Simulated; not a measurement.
# Lattice dynamics of LaScN2 (built on the sites of a database entry of LaN)

The cell of LaScN2 (built on the sites of a database entry of LaN) is at rest. What are its phonons?

Method: DFT PBEsol, scalar-relativistic, plane waves, PAW.

The structure was built from a prototype and need not be the compound's stable phase.

### 1. Set-up

The structure is tetragonal, space group P4mm (No. 99). The conventional cell has a = 4.181 Å, b = 4.181 Å, c = 3.515 Å, α = 90.00°, β = 90.00°, γ = 90.00°. Nearest to La lie 8 N at 2.42 to 3.11 Å. Nearest to Sc lie 4 N at 2.15 Å. Nearest to N lie 2 Sc at 2.15 Å and 4 La at 2.42 to 3.11 Å. Farther neighbours and most contacts between anions are not listed.

Structure file:

```cif
data_structure
_symmetry_space_group_name_H-M 'P4mm'
_symmetry_Int_Tables_number 99
_cell_length_a 4.1810
_cell_length_b 4.1810
_cell_length_c 3.5154
_cell_angle_alpha 90.000
_cell_angle_beta 90.000
_cell_angle_gamma 90.000
_cell_volume 61.45
loop_
_atom_site_label
_atom_site_type_symbol
_atom_site_symmetry_multiplicity
_atom_site_Wyckoff_symbol
_atom_site_fract_x
_atom_site_fract_y
_atom_site_fract_z
_atom_site_occupancy
La1 La 1 b 0.50000 0.50000 0.29344 1
Sc1 Sc 1 a 0.00000 0.00000 0.80890 1
N1 N 2 c 0.50000 0.00000 0.94883 1
```

### 2. Linear response at the zone centre

The cell comes from relaxations at this level that are not shown. The zone centre is the only wavevector solved here; it holds the modes that light can see, as far as symmetry allows. The response to a homogeneous field gives the Born charges and the dielectric tensor.

The input, input.yaml:

```yaml
crystal:
  lattice:
    - [4.1809700627, 0.0, 0.0]
    - [0.0, 4.1809700627, 0.0]
    - [0.0, 0.0, 3.5154335682]
  atoms:
    - { symbol: La, position: [0.5, 0.0, 0.2934449489] }
    - { symbol: Sc, position: [0.0, 0.5, 0.808904693] }
    - { symbol: "N", position: [0.5, 0.5, -0.051174821] }
    - { symbol: "N", position: [0.0, 0.0, -0.051174821] }
kpoints:
  mp_grid: { grid: [12, 12, 12] }
hamiltonian:
  xc: pbesol
scf:
  occupations: { method: fixed }
output:
  eigenvalues: true
phonons:
  method: dfpt
  dielectric: true
  rigid_motions: translations
```

Command:

```console
$ dft run input.yaml --threads 4 --pin off --max-ram 14336MiB --backend cpu --events-out ev --progress --plain --runs-dir out
```

Numbers of over 12 decimals in the logs are rounded to 6 here.

Log:

```text
Engine: dft, aarch64-unknown-linux-gnu
Pseudopotentials: kind: paw
Pseudopotential: La, paw, valence charge 11, recommended cutoff 420 eV (normal), La.paw
Pseudopotential: Sc, paw, valence charge 11, recommended cutoff 420 eV (normal), Sc.paw
Pseudopotential: N, paw, valence charge 5, recommended cutoff 420 eV (normal), N.paw
Functional definition: PBEsol
  exchange = pbesol_x
  correlation = pbesol_c
Crystal: 4 atoms, lattice volume = 61.452 Å³
Basis set: ecut = 420 eV, 1203 PW (Γ), exchange–correlation on 60×60×48 points (8 copies of the dense FFT grid, shifted against one another)
Bands: 20, of which v1, the nominal top of the filled ones, is band 16 counted from 1 (15 counted from 0)
Symmetry: 8 space group operations
k-points: 868 of 1728 (irreducible under 1 space group operation, time reversal used)
Non-local potential: La, projectors of the file, l = 0: 3, l = 1: 2, l = 2: 2, l = 3: 3
Non-local potential: Sc, projectors of the file, l = 0: 3, l = 1: 2, l = 2: 3, l = 3: 1
Non-local potential: N, projectors of the file, l = 0: 2, l = 1: 2, l = 2: 1
PAW form: soft (Blöchl's): semilocal exchange-correlation on the pseudo side does not see the compensation charge
PAW frozen core: La, regenerated for the run's functional, and the local potential with it (the file was generated under x = pbe(κ = 0.804, μ = 0.219515), c = pbe(β = 0.066725))
PAW frozen core: Sc, regenerated for the run's functional, and the local potential with it (the file was generated under x = pbe(κ = 0.804, μ = 0.219515), c = pbe(β = 0.066725))
PAW frozen core: N, regenerated for the run's functional, and the local potential with it (the file was generated under x = pbe(κ = 0.804, μ = 0.219515), c = pbe(β = 0.066725))
PAW one-centre angular grid: La, 590 points (default); XC on 64 Gauss nodes
PAW one-centre angular grid: Sc, 590 points (default); XC on 64 Gauss nodes
PAW one-centre angular grid: N, 110 points (default); XC on 64 Gauss nodes
Initial density: superposition of atomic densities (neutral atoms: chi_scale 0, normalization atom), corrected by the library's trained network
Initial wavefunctions: pseudopotential atomic-orbital guess
Functional: x = pbesol(κ = 0.804, μ = 0.123457), c = pbesol(β = 0.046)
SCF iter   1: F=—  HF=-9034.918677 eV  |F-HF|=—  |Δ(HF+E_count)|=         —  Δρ=1.11e-2  dr2=8.03e-2  ethr=1.77e-3  ⟨swp⟩=4.0  Hψ=70275  notcnv=0  defer=1330
preconditioner: auto → Resta (q_TF=auto, 2.447 Å⁻¹)  ε∞=6.1  [insulator: Δε(μ)=0.392 eV  Ē_g=9.876 eV  n_scr=18 (ndim 8)  ℏωp=22.2 eV  f_vac=0.000  ε∞_Penn≈6.1]
SCF iter   2: F=—  HF=-9034.902678 eV  |F-HF|=—  |Δ(HF+E_count)|=   1.60e-2  Δρ=4.25e-3  dr2=1.43e-2  ethr=2.51e-4  ⟨swp⟩=2.7  Hψ=33481  notcnv=0  defer=1694
SCF iter   3: F=—  HF=-9034.901076 eV  |F-HF|=—  |Δ(HF+E_count)|=   1.60e-3  Δρ=2.49e-3  dr2=3.59e-3  ethr=4.46e-5  ⟨swp⟩=2.8  Hψ=29856  notcnv=0  defer=1724
SCF iter   4: F=—  HF=-9034.900804 eV  |F-HF|=—  |Δ(HF+E_count)|=   2.71e-4  Δρ=7.88e-4  dr2=5.95e-4  ethr=1.12e-5  ⟨swp⟩=2.0  Hψ=26532  notcnv=0  defer=1724
SCF iter   5: F=—  HF=-9034.900790 eV  |F-HF|=—  |Δ(HF+E_count)|=   1.46e-5  Δρ=1.93e-4  dr2=2.10e-5  ethr=1.86e-6  ⟨swp⟩=2.8  Hψ=31820  notcnv=0  defer=1727
SCF iter   6: F=—  HF=-9034.900793 eV  |F-HF|=—  |Δ(HF+E_count)|=   3.14e-6  Δρ=2.45e-5  dr2=3.12e-7  ethr=6.57e-8  ⟨swp⟩=2.4  Hψ=29399  notcnv=0  defer=1365
SCF iter   7: F=—  HF=-9034.900793 eV  |F-HF|=—  |Δ(HF+E_count)|=   2.10e-7  Δρ=5.48e-6  dr2=1.05e-8  ethr=9.74e-10  ⟨swp⟩=2.1  Hψ=29434  notcnv=0  defer=274
SCF iter   8: F=—  HF=-9034.900793 eV  |F-HF|=—  |Δ(HF+E_count)|=   1.87e-9  Δρ=1.16e-6  dr2=5.92e-10  ethr=3.29e-11  ⟨swp⟩=2.0  Hψ=30940  notcnv=0  defer=272
SCF iter   9: F=-9034.900793 eV  HF=-9034.900793 eV  |F-HF|=3.64e-12  |Δ(HF+E_count)|=  7.46e-11  Δρ=2.65e-7  dr2=3.21e-11  ethr=1.00e-12  ⟨swp⟩=10.3  Hψ=111069  notcnv=0
SCF 1 converged in 9 iterations: F = -9034.900793 eV  dr2 = 3.21e-11
  greatest PAW one-centre occupation: 0.998 electrons in one spin orbital (limit 2), on the Sc atom at site 1 (counted from 0), in its partial waves of l = 0
DFPT response loops at Γ: preconditioner auto → Resta (q_TF=auto, 2.447 Å⁻¹)  ε∞=13.1 (no band partly filled); β = 1.00, the filter's whole step (`scf.mixing.beta` (0.50) is not read by the response loops at its default; to damp them type it under 1.00, their step now; it binds the ground state too); Broyden in place of MSR1
── the response to a field inside a basis, on 12×12×12 k-points: an SCF that follows is theirs, and a resumed run solves both again ──
Bands: 17, of which v1, the nominal top of the filled ones, is band 16 counted from 1 (15 counted from 0)
k-points: 126 of 1728 (time reversal used)
Initial density: handed on by an earlier stage of this run
Initial wavefunctions: pseudopotential atomic-orbital guess (no wavefunctions were taken with the density)
Eigensolver: Dense (126 Hₖ)
SCF iter   1: F=—  HF=-9034.898956 eV  |F-HF|=—  |Δ(HF+E_count)|=         —  Δρ=2.42e-4  dr2=6.78e-6  ethr=1.00e-1
preconditioner: auto → Resta (q_TF=auto, 2.447 Å⁻¹)  ε∞=7.7  [insulator: Δε(μ)=0.365 eV  Ē_g=8.557 eV  n_scr=18 (ndim 8)  ℏωp=22.2 eV  f_vac=0.000  ε∞_Penn≈7.7]
SCF iter   2: F=—  HF=-9034.898960 eV  |F-HF|=—  |Δ(HF+E_count)|=   3.74e-6  Δρ=1.19e-4  dr2=2.62e-6  ethr=2.12e-8
SCF iter   3: F=—  HF=-9034.898961 eV  |F-HF|=—  |Δ(HF+E_count)|=   1.20e-6  Δρ=5.81e-5  dr2=3.64e-7  ethr=8.18e-9
SCF iter   4: F=-9034.898961 eV  HF=-9034.898961 eV  |F-HF|=2.58e-9  |Δ(HF+E_count)|=   3.60e-7  Δρ=3.23e-6  dr2=2.64e-9  ethr=1.14e-9
SCF 1 converged in 4 iterations: F = -9034.898961 eV  dr2 = 2.64e-9
DFPT response loops at Γ: preconditioner auto → Resta (q_TF=auto, 2.447 Å⁻¹)  ε∞=12.8 (no band partly filled); β = 1.00, the filter's whole step (`scf.mixing.beta` (0.50) is not read by the response loops at its default; to damp them type it under 1.00, their step now; it binds the ground state too); Broyden in place of MSR1
WARN: field response: ε∞ stands inside a basis, on 12×12×12 points; the force constants stand on the 12×12×12 k-mesh, whose period is 12.30 times the interband length at k = (0.0000, 0.0000, 0.0000), direct gap 0.722 eV, under 14: take them and everything formed from them as unconverged, and compare with a denser kpoints.mp_grid
SCF converged after 9 iterations
Free energy (F): -9034.900793 eV
Harris-Foulkes:  -9034.900793 eV  (|F-HF|=3.64e-12)
Internal energy: -9034.900793 eV  (E = F + TS)
E sigma→0 (E₀):  -9034.900793 eV
Fermi energy:    11.654280 eV
--- Per-component energies (eV) ---
  E_band       = -106.453056
  E_kinetic    = 716.530755
  E_local      = -1392.635038  (includes V_loc(G=0)·N_el)
  E_nonlocal   = 272.088269
  E_hartree    = 473.848867
  E_xc         = -363.687302
  E_vxc        = -431.725762  (∫ρ·V_xc dr)
  E_paw        = -6505.219071  (= ΣΔE_a)
  E_vpaw       = -218.409107  (= ΣTr[D̂ρ^β])
  E_aug_tail   = 0.000193  (compensation charges beyond the density's cutoff)
  E_ewald      = -2236.182197
  E_core_change = 0.354732  (= ΣΔE_core)
  E_smearing   = -0.000000  (= −TS)
  E_closure    = 0.000000  (closes the sum)
  Σ components = -9034.900793   (vs F -9034.900793, Δ=0.00e0)
--- Band table (eV; the first three rows and the last of 868) ---
  k-point 0: bands = [... 12 lower, 9.9264, 10.6943, 11.5914, 11.5914, 12.3133, 13.2717, 14.8131, 14.8131]
  k-point 1: bands = [... 12 lower, 9.8604, 10.5156, 11.5035, 11.5035, 12.4173, 13.3117, 14.8471, 14.8471]
  k-point 2: bands = [... 12 lower, 9.6662, 10.0785, 11.3101, 11.3101, 12.7631, 13.4259, 14.9008, 14.9008]
  k-point 867: bands = [... 12 lower, 10.0165, 10.0165, 10.1241, 11.0897, 12.3997, 14.8840, 14.8840, 15.6591]
--- Phonons (Γ-DFPT): 7 representative perturbations + reference, on 868 of 1728 k-points (Σ response iterations 21) ---
  k mesh reduced under 1 symmetry operation, with k and −k counted as one. Each operation leaves every solved perturbation unchanged. A smaller set is not considered because the run solves the response to a homogeneous field
  ASR residual: 1.591e-4 → 0.000e0 eV/Å²; symmetrization residual: 1.160e-5 eV/Å²
  ASR residual per site (eV/Å²): 5.12e-5 1.59e-4 6.22e-5 6.22e-5
  Γ frequencies (cm⁻¹): 0.00 0.00 0.00 119.72 207.55 224.94 224.94 326.40 326.40 362.43 491.66 491.66
  ε∞ (high-frequency dielectric tensor):
       14.442881     0.000000    -0.000000
        0.000000    14.442881     0.000000
       -0.000000     0.000000     8.525952
  ε⁰ (static dielectric tensor: ions relaxed, cell fixed):
       44.281937    -0.000000    -0.000000
       -0.000000    44.281937    -0.000000
       -0.000000    -0.000000    14.827065
  ε⁰ − ε∞ (ionic part):
       29.839056    -0.000000    -0.000000
       -0.000000    29.839056    -0.000000
       -0.000000    -0.000000     6.301113
  softest optical mode at Γ: 119.72 cm⁻¹; the repairs (sum rule, projections) moved no ω² at Γ by more than (1.98 cm⁻¹)²
  Born effective charges Z* (e; rows j = field, columns β = displacement):
    site 0:
         3.98734    0.00000   -0.00000
         0.00000    3.98734    0.00000
        -0.00000    0.00000    3.21814
    site 1:
         5.48358    0.00000   -0.00000
         0.00000    5.48358    0.00000
        -0.00000    0.00000    1.46205
    site 2:
        -5.05953    0.00000    0.00000
         0.00000   -4.41139    0.00000
         0.00000    0.00000   -2.34010
    site 3:
        -4.41139    0.00000   -0.00000
         0.00000   -5.05953    0.00000
        -0.00000    0.00000   -2.34010
  Z* charge neutrality: 1.094e-3 e pre-enforcement
  solved inside a basis spanned on kpoints, on 12×12×12 k-points, its susceptibility summed on 16×16×14: ε∞ is read to err by 4.8e-2, Z* by 2.9e-2 e (field_mesh: kpoints solves on kpoints); Z* is corrected for what the basis lacks
  optical modes at Γ without the LO–TO term, one row a degenerate level:
      ω (cm⁻¹)  modes    IR ((D/Å)²/amu)
        119.72      1             0.0000
        207.55      1             1.4597
        224.94      2             0.2018
        326.40      2           181.4942
        362.43      1            19.3965
        491.66      2             2.8811
  optical modes at Γ + LO–TO along q̂ = [1.0000, 0.0000, 0.0000]:
      ω (cm⁻¹)  modes    IR ((D/Å)²/amu)
        119.72      1             0.0000
        207.55      1             1.4597
        224.94      1             0.1009
        225.05      1             0.0042
        326.40      1            90.7471
        362.43      1            19.3965
        486.44      1             2.8584
        491.66      1             1.4405
        577.39      1            89.4260
  optical modes at Γ + LO–TO along q̂ = [0.0000, 1.0000, 0.0000]:
      ω (cm⁻¹)  modes    IR ((D/Å)²/amu)
        119.72      1             0.0000
        207.55      1             1.4597
        224.94      1             0.1009
        225.05      1             0.0042
        326.40      1            90.7471
        362.43      1            19.3965
        486.44      1             2.8584
        491.66      1             1.4405
        577.39      1            89.4260
  optical modes at Γ + LO–TO along q̂ = [0.0000, 0.0000, 1.0000]:
      ω (cm⁻¹)  modes    IR ((D/Å)²/amu)
        119.72      1             0.0000
        214.85      1             0.3865
        224.94      2             0.2018
        326.40      2           181.4942
        461.71      1            20.4697
        491.66      2             2.8811
```

Elapsed: 7 min, on 4 threads of Arm Neoverse V1, shared host; peak memory 5 GiB.

The column dr2 measures how far the density is from self-consistency, as an energy; F and HF (Harris–Foulkes) agree once it is small.

This step gave:

| Property | Result |
| --- | --- |
| gap on the k-mesh | 0.3477 eV |
| volume per atom | 15.36 Å³ |
| sum-rule residual before enforcement | 1.59e-4 eV/Å² |
| miss of the charge sum rule | 0.001094 e |
| estimated error of the dielectric tensor | 0.04820 |
| estimated error of the Born charges | 0.02888 e |
| point group | 4mm |
| highest optical mode at the zone centre (no LO-TO term) | 491.7 cm⁻¹ |
| lowest optical zone-centre mode | 119.7 cm⁻¹ |
| mean high-frequency dielectric constant | 12.47 |
| largest Born charge (third of the trace) | 4.143 e |
| mean static dielectric constant | 34.46 |
| top of the zone-centre spectrum with the field | 577.4 cm⁻¹ |

Without the LO-TO term. Patterns of degenerate modes are one choice out of their space. The modes at Γ (shares of kinetic energy by element, %):

| mode | frequency (cm⁻¹) | symmetry | La % | Sc % | N % |
| --- | --- | --- | --- | --- | --- |
| 1 | 0.0 | acoustic | 66 | 21 | 13 |
| 2 | 0.0 | acoustic | 66 | 21 | 13 |
| 3 | 0.0 | acoustic | 66 | 21 | 13 |
| 4 | 119.7 | B1 | 0 | 0 | 100 |
| 5 | 207.6 | A1 | 32 | 59 | 9 |
| 6 | 224.9 | E | 32 | 60 | 8 |
| 7 | 224.9 | E | 32 | 60 | 8 |
| 8 | 326.4 | E | 2 | 19 | 79 |
| 9 | 326.4 | E | 2 | 19 | 79 |
| 10 | 362.4 | A1 | 2 | 20 | 78 |
| 11 | 491.7 | E | 0 | 0 | 100 |
| 12 | 491.7 | E | 0 | 0 | 100 |

Displacements in mode 4 (119.7 cm⁻¹), the largest set to 1:
```
La1  0.00  0.00  0.00
Sc2  0.00  0.00  0.00
N3   0.00  0.00  1.00
N4   0.00  0.00 -1.00
```

Displacements in mode 7 (224.9 cm⁻¹), the largest set to 1:
```
La1 -0.42  0.00  0.00
Sc2  1.00  0.00  0.00
N3   0.47  0.00  0.00
N4   0.46  0.00  0.00
```

Optical modes at the zone centre, without and with the macroscopic field of the longitudinal modes; each column is sorted by frequency, so a row need not hold one and the same mode. Modes with and without the field, by row:

| rank among optical modes | no field (cm⁻¹) | q along (1, 0, 0) (cm⁻¹) | q along (0, 0, 1) (cm⁻¹) |
| --- | --- | --- | --- |
| 1 | 119.7 | 119.7 | 119.7 |
| 2 | 207.6 | 207.6 | 214.8 |
| 3 | 224.9 | 224.9 | 224.9 |
| 4 | 224.9 | 225.1 | 224.9 |
| 5 | 326.4 | 326.4 | 326.4 |
| 6 | 326.4 | 362.4 | 326.4 |
| 7 | 362.4 | 486.4 | 461.7 |
| 8 | 491.7 | 491.7 | 491.7 |
| 9 | 491.7 | 577.4 | 491.7 |

Born charge (rows field, columns displacement) (e), principal values of the symmetric part by kind of site:

| atom | atoms with these values | low | middle | high | mean |
| --- | --- | --- | --- | --- | --- |
| La1 | 1 | 3.22 | 3.99 | 3.99 | 3.73 |
| Sc2 | 1 | 1.46 | 5.48 | 5.48 | 4.14 |
| N3 | 2 | -5.06 | -4.41 | -2.34 | -3.94 |

In full for La1:

```
3.99 0.00 0.00
0.00 3.99 0.00
0.00 0.00 3.22
```

High-frequency dielectric tensor:

```
14.44  0.00  0.00
 0.00 14.44  0.00
 0.00  0.00  8.53
```

Static dielectric tensor (ions relaxed, fixed cell):

```
44.28  0.00  0.00
 0.00 44.28  0.00
 0.00  0.00 14.83
```

Transverse modes. Lines of the infrared spectrum (strongest = 100):

| position (cm⁻¹) | label | relative intensity |
| --- | --- | --- |
| 120 | B1 | 0.0 |
| 208 | A1 | 0.8 |
| 225 | E | 0.1 |
| 326 | E | 100 |
| 362 | A1 | 11 |
| 492 | E | 1.6 |

Before it was imposed, the acoustic sum rule was missed by 1.6e-4 eV/Å² and the charge sum rule by 0.0011 e. Small misses are needed for a sound result but don't prove that mesh and cutoff are converged. The lowest optical mode is real, 120 cm⁻¹.

The log warns of the k mesh: “the force constants stand on the 12×12×12 k-mesh, whose period is 12.30 times the interband length at k = (0.0000, 0.0000, 0.0000), direct gap 0.722 eV, under 14: take them and everything formed from them as unconverged”.

### 3. Another isotope

An isotope changes the mass and not the force constants, so no new electronic calculation is needed; the shifts show which modes move this element.

The same force constants with the mass of N changed from 14.007 to 15.000 u (phonopy, no LO-TO term). Both lists are sorted by frequency; levels can cross, so a row need not hold one and the same mode. Modes under 3 cm⁻¹ are left out. Isotope shifts, by row:

| q | rank | natural mass (cm⁻¹) | changed mass (cm⁻¹) |
| --- | --- | --- | --- |
| 0 0 0 | 4 | 119.7 | 115.7 |
| 0 0 0 | 5 | 207.6 | 206.9 |
| 0 0 0 | 6 | 224.9 | 224.3 |
| 0 0 0 | 7 | 224.9 | 224.3 |
| 0 0 0 | 8 | 326.4 | 317.8 |
| 0 0 0 | 9 | 326.4 | 317.8 |
| 0 0 0 | 10 | 362.4 | 353 |
| 0 0 0 | 11 | 491.7 | 475.1 |
| 0 0 0 | 12 | 491.7 | 475.1 |

A mode of this element alone would shift by -3.37 %. The highest zone-centre frequency without the field goes from 491.7 to 475.1 cm⁻¹ (-3.4 %). The product of the frequency ratios over all optical modes at Γ is 0.826; the product rule, (m/m′)^(3k/2) (M′/M)^(3/2) with k = 2 such atoms and M the mass of the cell, gives 0.826.

### 4. Summary of results

* space group (within 0.01 Å): P4mm
* volume per atom: 15.4 Å³
* gap on the k-mesh: 0.348 eV
* highest optical mode at the zone centre (no LO-TO term): 492 cm⁻¹
* top of the zone-centre spectrum with the field: 577 cm⁻¹
* lowest optical zone-centre mode: 120 cm⁻¹
* mean high-frequency dielectric constant: 12.5
* mean static dielectric constant: 34.5
* largest Born charge (third of the trace): 4.14 e
* imaginary modes at Γ (the only wavevector solved): none

**Reading.** The structure is stable against zone-centre distortions, since no mode there is imaginary; other wavevectors were not solved, so zone-boundary instabilities are untested. Without the field, the optical modes at Γ span 120 to 492 cm⁻¹. No dispersion was computed. The highest mode in this list at Γ, 491.7 cm⁻¹, is mostly motion of N (100 % of the kinetic energy). With the macroscopic field of the longitudinal modes the top of the zone-centre spectrum lies at 577 cm⁻¹, against 492 cm⁻¹ without it. Lattice motion raises the mean dielectric constant from 12.47 to 34.46. The strongest infrared line is at 326 cm⁻¹. With the field response the log warns that the k mesh is coarse for the force constants too, so the frequencies may not be converged. Spin-orbit coupling is left out, which can matter for the heavy elements here. The starting cell was built on a prototype and not taken from a measurement, so the phase need not exist. These are harmonic frequencies at zero temperature: anharmonic shifts, linewidths and thermal expansion are left out.

[Logs are printed without paths, hosts, clocks, repeated set-up lines and the standing remarks that a program may print on its own settings, such as how far it seeks lower states.]

[Hosts, paths, dates, database ids (printed as entryN), source tags and the programs' standing remarks are cut or masked in the printed files.]
